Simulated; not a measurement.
Computed results, one entry a study.

```xyz
6
Lattice="3.612 0.000 0.000 -1.806 3.128 0.000 0.000 0.000 48.110" Properties=species:S:1:pos:R:3 subject="The 1T-HfS2 bilayer (AA) under a gate" method="plane-wave DFT, PBE-D3(BJ), built-in PAW (set soft_1); PAW set soft_1 (and 2 further levels or steps)" program="unnamed code" settings_of_one_run="cutoff 420 eV, 48×48×1 k-mesh, Fermi-Dirac occupations, smearing width 0.02585 eV, 2 layers, stack 1T-HfS2 bilayer (AA), gates one, above, added electrons 0, PAW set soft 1, distance from the layer to a gate 5 Å" cost="12 runs, 86 min in all on 4 threads of Arm Neoverse V1, shared host (the runs of this entry)" notes="The program’s warnings: xc potential rough in thin density. Spin-orbit coupling is left out, which matters for the bands of elements this heavy." gap_with_uncharged_gates="1.13 eV" gate_voltage_at_10x1e13_holes_per_cm2="-8.29 V" gate_voltage_at_10x1e13_electrons_per_cm2="+7.92 V" total_capacitance_near_8x1e13_holes_per_cm2="2.09 µF/cm²"
S     1.806    1.043   19.700
Hf    0.000    0.000   21.158
S     0.000    2.085   22.613
S     1.806    1.043   25.497
Hf    0.000    0.000   26.952
S     0.000    2.085   28.410
```

[Logs are printed without paths, hosts, clocks, repeated set-up lines and the standing remarks that a program may print on its own settings, such as how far it seeks lower states.]

[Hosts, paths, dates, database ids (printed as entryN), source tags and the programs' standing remarks are cut or masked in the printed files.]

[Maps of the electrostatic potential energy from the program leave out the sawtooth potential of an applied field or a dipole correction, so their vacuum need not be flat; planar profiles and work functions include it.]
